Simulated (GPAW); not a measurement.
# A Sn chain with two P atoms in line: relaxation, then transmission at several levels

Aim: the conductance of a Sn chain with two P atoms in line after relaxation, and whether geometry, basis or functional moves it most.

Calculated with GPAW 26.7.0; GPAW LCAO, PAW setups; relaxation of the junction within the symmetry of its start, lead ends held, in the first sound run; inputs show where later runs differ.

Report form: the programs' logs are mostly left out.

## 1. The structure

The cell holds 14 atoms: 12 Sn and 2 P. Cell: a = 9.000 Å, b = 9.000 Å, c = 37.039 Å, α = 90.0°, β = 90.0°, γ = 90.0°. Regions: left lead, 6 atoms (6 Sn); channel, 2 atoms (2 P); right lead, 6 atoms (6 Sn). Vacuum lies along a and b. The structure is stacked along c, and the current runs across the ab planes.

## 2. Relaxation

Transmission follows bond lengths closely, so the atoms between the held lead ends are relaxed first, within whatever symmetry the start has.

File run.py:

```python
import json
from ase import Atoms
from ase.constraints import FixAtoms
from ase.optimize import BFGS
from gpaw import GPAW, FermiDirac

device = Atoms(
    ['Sn', 'Sn', 'Sn', 'Sn', 'Sn', 'Sn', 'P', 'P', 'Sn', 'Sn', 'Sn', 'Sn', 'Sn', 'Sn'],
    positions=[
        [4.50000, 4.50000, 1.37500],
        [4.50000, 4.50000, 4.12500],
        [4.50000, 4.50000, 6.87500],
        [4.50000, 4.50000, 9.62500],
        [4.50000, 4.50000, 12.37500],
        [4.50000, 4.50000, 15.12500],
        [4.50000, 4.50000, 17.49930],
        [4.50000, 4.50000, 19.53930],
        [4.50000, 4.50000, 21.91360],
        [4.50000, 4.50000, 24.66360],
        [4.50000, 4.50000, 27.41360],
        [4.50000, 4.50000, 30.16360],
        [4.50000, 4.50000, 32.91360],
        [4.50000, 4.50000, 35.66360]],
    cell=[[9.0, 0.0, 0.0], [0.0, 9.0, 0.0], [0.0, 0.0, 37.0386]],
    pbc=True)

device.set_constraint(FixAtoms([0, 1, 2, 3, 4, 9, 10, 11, 12, 13]))
device.calc = GPAW(mode='lcao', basis='dzp', xc='PBE', h=0.18,
                   kpts={'size': (1, 1, 2), 'gamma': True},
                   symmetry={'tolerance': 1e-3, 'extra_ids': [1, 1, 1, 1, 1, 0, 0, 0, 0, 1, 1, 1, 1, 1]},
                   occupations=FermiDirac(0.1), maxiter=250,
                   mixer=dict(beta=0.1, nmaxold=8, weight=100.0),
                   convergence=dict(density=0.0001), txt='relax.txt')
path = []
opt = BFGS(device, maxstep=0.15)
opt.attach(lambda: path.append((device.get_potential_energy(), device.positions.tolist(), device.get_forces().tolist())))
relaxed = bool(opt.run(fmax=0.05, steps=50))
json.dump(dict(relaxed=relaxed, path=path, positions=device.positions.tolist(), moments=device.get_magnetic_moments().tolist(),
               forces=device.get_forces(apply_constraint=False).tolist()), open('result.json', 'w'))
```

Started as:

```sh
$ OMP_NUM_THREADS=1 OPENBLAS_NUM_THREADS=1 python run.py
```

It took 2.3 min on 1 thread of Arm Neoverse V2, shared host; peak memory 1.6 GiB.

The steps of the relaxation:

| step | energy less that of the first step (eV) | largest force (eV/Å) |
| --- | --- | --- |
| 1 | 0.0000 | 0.3200 |
| 2 | -0.0026 | 0.1806 |
| 3 | -0.0035 | 0.1753 |
| 4 | -0.0043 | 0.0743 |
| 5 | -0.0043 | 0.0345 |

The relaxation lowered the energy of the cell by 0.00431 eV (energies extrapolated to zero smearing; the optimiser's log prints free energies). The largest force left on a free atom is 0.035 eV/Å.

## 3. Double-zeta polarised basis

The script solves lead and junction separately, takes H and S in the orbital basis, and joins semi-infinite leads through their self-energies; the dzp basis is the working standard.

This step: GPAW LCAO, PAW setups; Landauer transmission from Green's functions with principal layers (ASE), zero bias (GPAW 26.7.0).

File run.py:

```python
import json
import numpy as np
from ase import Atoms
from ase.transport.calculators import TransportCalculator
from gpaw import GPAW, FermiDirac
from gpaw.lcao.tools import get_lcao_hamiltonian
from scipy.linalg import eigh

# The junction with lead layers at both ends, along the third cell vector
device = Atoms(
    ['Sn', 'Sn', 'Sn', 'Sn', 'Sn', 'Sn', 'P', 'P', 'Sn', 'Sn', 'Sn', 'Sn', 'Sn', 'Sn'],
    positions=[
        [4.50000, 4.50000, 1.37500],
        [4.50000, 4.50000, 4.12500],
        [4.50000, 4.50000, 6.87500],
        [4.50000, 4.50000, 9.62500],
        [4.50000, 4.50000, 12.37500],
        [4.50000, 4.50000, 15.11716],
        [4.50000, 4.50000, 17.50713],
        [4.50000, 4.50000, 19.53147],
        [4.50000, 4.50000, 21.92144],
        [4.50000, 4.50000, 24.66360],
        [4.50000, 4.50000, 27.41360],
        [4.50000, 4.50000, 30.16360],
        [4.50000, 4.50000, 32.91360],
        [4.50000, 4.50000, 35.66360]],
    cell=[[9.0, 0.0, 0.0], [0.0, 9.0, 0.0], [0.0, 0.0, 37.0386]],
    pbc=True)

# One principal layer of the lead: the first 3 atoms of the device
lead = Atoms(
    ['Sn', 'Sn', 'Sn'],
    positions=[
        [4.50000, 4.50000, 1.37500],
        [4.50000, 4.50000, 4.12500],
        [4.50000, 4.50000, 6.87500]],
    cell=[[9.0, 0.0, 0.0], [0.0, 9.0, 0.0], [0.0, 0.0, 8.25]],
    pbc=True)

settings = dict(mode='lcao', basis='dzp', xc='PBE', h=0.2,
                occupations=FermiDirac(0.1), maxiter=250,
                mixer=dict(beta=0.1, nmaxold=8, weight=100.0),
                convergence=dict(density=0.0001))
energies = np.arange(-2, 2 + 1e-9, 0.025)
eta = 0.0001
n1, n2 = 1, 1
# k and -k transmit alike, so half of the mesh across the current serves
mesh = [(i, j) for i in range(n1) for j in range(n2) if (i, j) <= (-i % n1, -j % n2)]
weights = np.array([1 if (i, j) == (-i % n1, -j % n2) else 2 for i, j in mesh]) / (n1 * n2)


def ground_state(atoms, size, txt):
    atoms.calc = GPAW(kpts={'size': size, 'gamma': True}, symmetry={'tolerance': 1e-3}, txt=txt, **settings)
    atoms.get_potential_energy()
    return atoms.calc.get_fermi_level()


def blocks(atoms, fermi, points, nz, cells):
    """H - E_F S and S between cell 0 and the cells above it, at each point across the current."""
    kz = np.arange(nz) / nz
    calc = atoms.calc.fixed_density(kpts=[(*k, z) for k in points for z in kz], symmetry='off', txt=None)
    H, S = get_lcao_hamiltonian(calc)
    H = (H - fermi * S).reshape(len(H), len(points), nz, *S.shape[1:])
    S = S.reshape(H.shape[1:])
    phases = [np.exp(-2j * np.pi * kz * R) / nz for R in cells]
    return [(np.einsum('skzij,z->ksij', H, p), np.einsum('kzij,z->kij', S, p)) for p in phases]


def pair(a, b):
    return np.block([[a, b], [b.T.conj(), a]])


def count_channels(h, s, cells, nk=240):
    """Half the number of times that the lead's bands cross each energy, unfolded to its shortest repeat."""
    b = len(h) // cells
    bands = []
    for k in (np.arange(nk + 1) + 0.5) / nk:
        hk, sk = h[:b, :b].copy(), s[:b, :b].copy()
        for R in range(1, cells):
            phase, block = np.exp(2j * np.pi * k * R), slice(R * b, (R + 1) * b)
            hk += h[:b, block] * phase + (h[:b, block] * phase).T.conj()
            sk += s[:b, block] * phase + (s[:b, block] * phase).T.conj()
        w, u = eigh(sk)
        x = u[:, w > 1e-5] / w[w > 1e-5]**0.5  # drop near-dependent combinations
        bands.append(np.r_[eigh(x.T.conj() @ hk @ x, eigvals_only=True), [1e9] * (w <= 1e-5).sum()])
    below = np.array(bands)[:, :, None] < energies
    return (below[1:] != below[:-1]).sum((0, 1)) / 2


fermi_lead = ground_state(lead, (1, 1, 14), 'lead.txt')
fermi_device = ground_state(device, (1, 1, 2), 'device.txt')
T, channels, eigen, tail, misfit, shifts = [], [], [], 0.0, 0.0, []
for first in range(0, len(mesh), 566):
    points = [(i / n1, j / n2) for i, j in mesh[first:first + 566]]
    (H0k, S0k), (H1k, S1k), (H2k, _) = blocks(lead, fermi_lead, points, 5, range(3))
    [(Hk, Sk)] = blocks(device, fermi_device, points, 2, [0])
    tail = max(tail, abs(H2k).max())
    for H0, S0, H1, S1, H, S in zip(H0k, S0k, H1k, S1k, Hk, Sk):
        n = len(S0)
        # Shift the lead onto the potential of the device's first layer
        shift = ((H[:, 0, 0] - H0[:, 0, 0]) / S0[0, 0]).real.mean()
        shifts.append(shift)
        misfit = max(misfit, abs(H[:, :n, :n] - H0 - shift * S0).max())
        Tk, Ck, Ek = [], [], []
        for s in range(len(H)):
            t = s % len(H0)  # a lead without moments serves both spins
            h1, s1 = pair(H0[t] + shift * S0, H1[t] + shift * S1), pair(S0, S1)
            leads = dict(h1=h1, s1=s1, energies=energies, eta=eta, eta1=eta, eta2=eta)
            calc = TransportCalculator(h=H[s], s=S, eigenchannels=3, **leads)
            Tk.append(calc.get_transmission())
            Ek.append(np.sort(calc.eigenchannels_ne, axis=0)[::-1])
            Ck.append(count_channels(h1, s1, 6))
        T.append(Tk)
        channels.append(Ck)
        eigen.append(Ek)
T, channels = np.array(T), np.array(channels)
mean, open_channels = np.einsum('kse,k->se', T, weights), np.einsum('kse,k->se', channels, weights)

print(f'basis functions: device {len(S)}, principal layer {n}')
print(f'Fermi level: lead {fermi_lead:.4f} eV, device {fermi_device:.4f} eV; lead shifted by {np.mean(shifts):.4f} eV')
print(f'largest coupling past the next layer {tail:.2e} eV, largest misfit of the first layer {misfit:.3f} eV')
print('  E-E_F (eV)   ' + 'T (one spin)  channels')
for e, t, c in zip(energies, mean.T, open_channels.T):
    print(f'{e:10.3f}  ', *[f'{x:11.4e}' for x in t], *[f'{x:9.4f}' for x in c])

kT = 8.617333e-5 * 300
fine = np.linspace(energies[0], energies[-1], 4001)
both = np.exp(np.interp(fine, energies, np.log(np.maximum(mean.sum(0) * 2 / len(mean), 1e-30))))
fermi = lambda mu: 1 / (1 + np.exp(np.clip((fine - mu) / kT, -200, 200)))
slope = fermi(0) * (1 - fermi(0)) / kT
G = np.trapezoid(both * slope, fine) / 2
seebeck = -np.trapezoid(both * slope * fine, fine) / (2 * G * 300) * 1e6
print(f'conductance at 300 K: {G:.5g} G0 a cell; thermopower {seebeck:.4g} uV/K')
bias = [0.1, 0.2, 0.5, 1.0, 1.5, 2.0]
current = [38.74 * np.trapezoid(both * (fermi(V / 2) - fermi(-V / 2)), fine) for V in bias]
for V, I in zip(bias, current):
    print(f'current from the zero-bias T(E) at {V} V: {I:.5g} uA')
zero = abs(energies).argmin()
json.dump(dict(energies=energies.tolist(), T=mean.tolist(), channels=open_channels.tolist(), G=G, seebeck=seebeck,
               bias=bias, current=current, tail=tail, misfit=misfit, shift=np.mean(shifts), n_device=len(S), n_lead=n,
               fermi=[fermi_lead, fermi_device], energy=device.get_potential_energy(),
               moments=device.get_magnetic_moments().tolist(), mesh=mesh, weights=weights.tolist(),
               T_k=T[:, :, zero].tolist(), eigen=np.array(eigen[0]).tolist()), open('result.json', 'w'))
```

Run time: 54 s. Hardware: 1 thread; peak memory 1.2 GiB.

Numbers from this step:

- conductance: 2.659 G₀
- largest coupling past the next principal layer: 3.84e-7 eV
- largest misfit of the first principal layer: 0.02620 eV
- shift that aligns the lead: 0.01818 eV
- basis functions of the junction: 302
- basis functions of a principal layer: 69
- transmission at the Fermi level (one spin): 2.660

One spin. The transmission, zone mean by energy, zero at the Fermi level:

| energy (eV) | transmission, zone mean |
| --- | --- |
| -2.000 | 0.491 |
| -1.900 | 0.512 |
| -1.800 | 0.531 |
| -1.700 | 0.549 |
| -1.600 | 0.565 |
| -1.500 | 0.581 |
| -1.400 | 0.596 |
| -1.300 | 0.610 |
| -1.200 | 0.624 |
| -1.100 | 0.637 |
| -1.000 | 0.650 |
| -0.900 | 0.662 |
| -0.800 | 0.673 |
| -0.700 | 2.58 |
| -0.600 | 2.58 |
| -0.500 | 2.60 |
| -0.400 | 2.62 |
| -0.300 | 2.64 |
| -0.200 | 2.65 |
| -0.100 | 2.66 |
| 0.000 | 2.66 |
| 0.100 | 2.66 |
| 0.200 | 2.65 |
| 0.300 | 2.63 |
| 0.400 | 2.61 |
| 0.500 | 2.60 |
| 0.600 | 2.59 |
| 0.700 | 2.60 |
| 0.800 | 2.61 |
| 0.900 | 2.64 |
| 1.000 | 2.66 |
| 1.100 | 2.68 |
| 1.200 | 2.71 |
| 1.300 | 2.73 |
| 1.400 | 2.75 |
| 1.500 | 2.76 |
| 1.600 | 2.78 |
| 1.700 | 2.80 |
| 1.800 | 2.82 |
| 1.900 | 2.84 |
| 2.000 | 2.86 |

Not self-consistent under bias; the bias window is split evenly. Current through one cell, from the zero-bias transmission against bias:

| bias (V) | current through one cell, from the zero-bias transmission (μA) |
| --- | --- |
| 0.100 | 20.6 |
| 0.200 | 41.2 |
| 0.500 | 103 |
| 1.000 | 204 |
| 1.500 | 304 |
| 2.000 | 373 |

The transmission of the three most open eigenchannels by energy, zero at the Fermi level:

| energy (eV) | channel 1 | channel 2 | channel 3 |
| --- | --- | --- | --- |
| -2.000 | 0.491 | 0 | 0 |
| -1.900 | 0.512 | 0 | 0 |
| -1.800 | 0.531 | 0 | 0 |
| -1.700 | 0.549 | 0 | 0 |
| -1.600 | 0.565 | 0 | 0 |
| -1.500 | 0.581 | 0 | 0 |
| -1.400 | 0.596 | 0 | 0 |
| -1.300 | 0.610 | 0 | 0 |
| -1.200 | 0.624 | 0 | 0 |
| -1.100 | 0.637 | 0 | 0 |
| -1.000 | 0.650 | 0 | 0 |
| -0.900 | 0.662 | 5.8e-12 | 5.8e-12 |
| -0.800 | 0.673 | 4.5e-6 | 4.5e-6 |
| -0.700 | 0.946 | 0.946 | 0.684 |
| -0.600 | 0.941 | 0.941 | 0.694 |
| -0.500 | 0.948 | 0.948 | 0.704 |
| -0.400 | 0.955 | 0.955 | 0.714 |
| -0.300 | 0.957 | 0.957 | 0.722 |
| -0.200 | 0.958 | 0.958 | 0.731 |
| -0.100 | 0.958 | 0.958 | 0.739 |
| 0.000 | 0.957 | 0.957 | 0.747 |
| 0.100 | 0.952 | 0.952 | 0.755 |
| 0.200 | 0.943 | 0.943 | 0.762 |
| 0.300 | 0.931 | 0.931 | 0.770 |
| 0.400 | 0.918 | 0.918 | 0.777 |
| 0.500 | 0.906 | 0.906 | 0.785 |
| 0.600 | 0.900 | 0.900 | 0.792 |
| 0.700 | 0.899 | 0.899 | 0.800 |
| 0.800 | 0.903 | 0.903 | 0.807 |
| 0.900 | 0.910 | 0.910 | 0.815 |
| 1.000 | 0.919 | 0.919 | 0.822 |
| 1.100 | 0.928 | 0.928 | 0.829 |
| 1.200 | 0.935 | 0.935 | 0.837 |
| 1.300 | 0.942 | 0.942 | 0.844 |
| 1.400 | 0.947 | 0.947 | 0.852 |
| 1.500 | 0.953 | 0.953 | 0.853 |
| 1.600 | 0.959 | 0.959 | 0.863 |
| 1.700 | 0.965 | 0.965 | 0.870 |
| 1.800 | 0.972 | 0.972 | 0.877 |
| 1.900 | 0.978 | 0.978 | 0.883 |
| 2.000 | 0.984 | 0.984 | 0.889 |

Couplings past the next layer reach 3.8e-7 eV, small enough to drop; the matrix elements of the cell's first layer differ from the bulk lead's by up to 0.026 eV. That layer keeps its own values in the calculation, and only beyond it is the lead taken as perfect. The Fermi levels of lead and junction count from different zeros of potential, one for each periodic cell; with both set to zero, the small remaining shift is what aligns them. By hand: G = 2.659 × 77.48 μS = 206 μS, a resistance of 4.85 kΩ; at 0.1 V a linear junction would pass 20.6 μA, and the integral over the bias window gives 20.6 μA.

## 4. Single-zeta polarised basis

One radial function a shell plus polarisation makes the matrices smaller; the question is what that costs.

Changes to run.py since step 3:

```diff
@@ -39,3 +39,3 @@
 
-settings = dict(mode='lcao', basis='dzp', xc='PBE', h=0.2,
+settings = dict(mode='lcao', basis='szp(dzp)', xc='PBE', h=0.2,
                 occupations=FermiDirac(0.1), maxiter=250,
```

It took 37 s on 1 thread; peak memory 1.2 GiB.

This step gave:

```
conductance                                    : 2.624 G₀
largest coupling past the next principal layer : 3.63e-7 eV
largest misfit of the first principal layer    : 0.02285 eV
shift that aligns the lead                     : 0.01642 eV
basis functions of the junction                : 186
basis functions of a principal layer           : 42
transmission at the Fermi level (one spin)     : 2.625
```

One spin. The transmission, zone mean by energy, zero at the Fermi level:

energy (eV), transmission, zone mean and a bar from the least value:
```
   -2.000       0.45 
   -1.800       0.49 #
   -1.600       0.53 #
   -1.400       0.56 #
   -1.200       0.59 ##
   -1.000       0.62 ##
   -0.800       0.64 ##
   -0.600       2.52 ##########################
   -0.400       2.58 ###########################
   -0.200       2.61 ###########################
    0.000       2.62 ###########################
    0.200       2.61 ###########################
    0.400       2.58 ###########################
    0.600       2.56 ###########################
    0.800       2.59 ###########################
    1.000       2.64 ###########################
    1.200       2.69 ############################
    1.400       2.73 #############################
    1.600       2.77 #############################
    1.800       2.81 ##############################
    2.000       2.84 ##############################
```

Not self-consistent under bias; the bias window is split evenly. Table of current through one cell, from the zero-bias transmission by bias:

| bias (V) | current through one cell, from the zero-bias transmission (μA) |
| --- | --- |
| 0.100 | 20.3 |
| 0.200 | 40.6 |
| 0.500 | 101 |
| 1.000 | 201 |
| 1.500 | 298 |
| 2.000 | 364 |

Transmission of the three most open eigenchannels against energy, zero at the Fermi level:

| energy (eV) | channel 1 | channel 2 | channel 3 |
| --- | --- | --- | --- |
| -2.000 | 0.446 | 0 | 0 |
| -1.900 | 0.471 | 0 | 0 |
| -1.800 | 0.493 | 0 | 0 |
| -1.700 | 0.513 | 0 | 0 |
| -1.600 | 0.531 | 0 | 0 |
| -1.500 | 0.547 | 0 | 0 |
| -1.400 | 0.563 | 0 | 0 |
| -1.300 | 0.578 | 0 | 0 |
| -1.200 | 0.592 | 0 | 0 |
| -1.100 | 0.605 | 0 | 0 |
| -1.000 | 0.617 | 0 | 0 |
| -0.900 | 0.629 | 1.6e-12 | 1.6e-12 |
| -0.800 | 0.641 | 3.0e-8 | 3.0e-8 |
| -0.700 | 0.930 | 0.930 | 0.651 |
| -0.600 | 0.931 | 0.931 | 0.662 |
| -0.500 | 0.940 | 0.940 | 0.672 |
| -0.400 | 0.948 | 0.948 | 0.681 |
| -0.300 | 0.952 | 0.952 | 0.691 |
| -0.200 | 0.954 | 0.954 | 0.699 |
| -0.100 | 0.955 | 0.955 | 0.708 |
| 0.000 | 0.954 | 0.954 | 0.716 |
| 0.100 | 0.950 | 0.950 | 0.725 |
| 0.200 | 0.941 | 0.941 | 0.733 |
| 0.300 | 0.929 | 0.929 | 0.741 |
| 0.400 | 0.916 | 0.916 | 0.748 |
| 0.500 | 0.906 | 0.906 | 0.756 |
| 0.600 | 0.900 | 0.900 | 0.764 |
| 0.700 | 0.900 | 0.900 | 0.772 |
| 0.800 | 0.904 | 0.904 | 0.779 |
| 0.900 | 0.912 | 0.912 | 0.787 |
| 1.000 | 0.921 | 0.921 | 0.794 |
| 1.100 | 0.930 | 0.930 | 0.802 |
| 1.200 | 0.938 | 0.938 | 0.809 |
| 1.300 | 0.945 | 0.945 | 0.817 |
| 1.400 | 0.951 | 0.951 | 0.823 |
| 1.500 | 0.957 | 0.957 | 0.833 |
| 1.600 | 0.964 | 0.964 | 0.839 |
| 1.700 | 0.970 | 0.970 | 0.847 |
| 1.800 | 0.976 | 0.976 | 0.854 |
| 1.900 | 0.982 | 0.982 | 0.861 |
| 2.000 | 0.987 | 0.987 | 0.868 |

The conductance, 2.62 G₀, lies 1.3 % below that of the dzp run.

## 5. GPAW, sz: basis = "sz(dzp)"

One function for each valence shell of the setup, as for a first survey of a large system.

Changes to run.py since step 4:

```diff
@@ -39,3 +39,3 @@
 
-settings = dict(mode='lcao', basis='szp(dzp)', xc='PBE', h=0.2,
+settings = dict(mode='lcao', basis='sz(dzp)', xc='PBE', h=0.2,
                 occupations=FermiDirac(0.1), maxiter=250,
```

It took 25 s on 1 thread; peak memory 1.1 GiB.

This step gave:

* conductance: 2.603 G₀
* largest coupling past the next principal layer: 4.07e-7 eV
* largest misfit of the first principal layer: 0.03734 eV
* shift that aligns the lead: 0.02583 eV
* basis functions of the junction: 116
* basis functions of a principal layer: 27
* transmission at the Fermi level (one spin): 2.604

The conductance, 2.60 G₀, lies 2.1 % below that of the dzp run.

## 6. LDA in the dzp basis: xc = "LDA"

Back in the dzp basis, the functional changes from PBE to LDA, to set the spread between functionals beside that between bases.

Changes to run.py since step 5:

```diff
@@ -39,3 +39,3 @@
 
-settings = dict(mode='lcao', basis='sz(dzp)', xc='PBE', h=0.2,
+settings = dict(mode='lcao', basis='dzp', xc='LDA', h=0.2,
                 occupations=FermiDirac(0.1), maxiter=250,
```

Wall time 47 s (1 thread); peak memory 1.2 GiB.

This step gave:

| Property | Result |
| --- | --- |
| conductance | 2.675 G₀ |
| largest coupling past the next principal layer | 3.90e-7 eV |
| largest misfit of the first principal layer | 0.01697 eV |
| shift that aligns the lead | 0.01004 eV |
| basis functions of the junction | 302 |
| basis functions of a principal layer | 69 |
| transmission at the Fermi level (one spin) | 2.676 |

The conductance, 2.68 G₀, lies 0.6 % above that of the dzp run.

## 7. The structure as built: geometry = "as built"

The dzp basis with PBE on the structure as first built shows what the relaxation was worth.

Changes to run.py since step 6:

```diff
@@ -17,6 +17,6 @@
         [4.50000, 4.50000, 12.37500],
-        [4.50000, 4.50000, 15.11716],
-        [4.50000, 4.50000, 17.50713],
-        [4.50000, 4.50000, 19.53147],
-        [4.50000, 4.50000, 21.92144],
+        [4.50000, 4.50000, 15.12500],
+        [4.50000, 4.50000, 17.49930],
+        [4.50000, 4.50000, 19.53930],
+        [4.50000, 4.50000, 21.91360],
         [4.50000, 4.50000, 24.66360],
@@ -39,3 +39,3 @@
 
-settings = dict(mode='lcao', basis='dzp', xc='LDA', h=0.2,
+settings = dict(mode='lcao', basis='dzp', xc='PBE', h=0.2,
                 occupations=FermiDirac(0.1), maxiter=250,
```

The job ended after 53 s (1 thread; peak memory 1.2 GiB).

Numbers from this step:

| Quantity | Value |
| --- | --- |
| conductance | 2.625 G₀ |
| largest coupling past the next principal layer | 3.84e-7 eV |
| largest misfit of the first principal layer | 0.02832 eV |
| shift that aligns the lead | 0.01810 eV |
| transmission at the Fermi level (one spin) | 2.626 |

The conductance, 2.63 G₀, lies 1.3 % below that of the dzp run.

## 8. All levels side by side

Times are for 1 thread of Arm Neoverse V2, shared host. Results by setting:

| no. | run | conductance (G₀) | time | memory (GiB) |
| --- | --- | --- | --- | --- |
| 1 | dzp | 2.659 | 54 s | 1.2 |
| 2 | szp | 2.624 | 37 s | 1.2 |
| 3 | sz | 2.603 | 25 s | 1.1 |
| 4 | dzp LDA | 2.675 | 47 s | 1.2 |
| 5 | asbuilt | 2.625 | 53 s | 1.2 |

(Part 1 of 2 ends here.)

[Logs are printed without paths, hosts, clocks, repeated set-up lines and the standing remarks that a program may print on its own settings, such as how far it seeks lower states.]

[Hosts, paths, dates, database ids (printed as entryN), source tags and the programs' standing remarks are cut or masked in the printed files.]
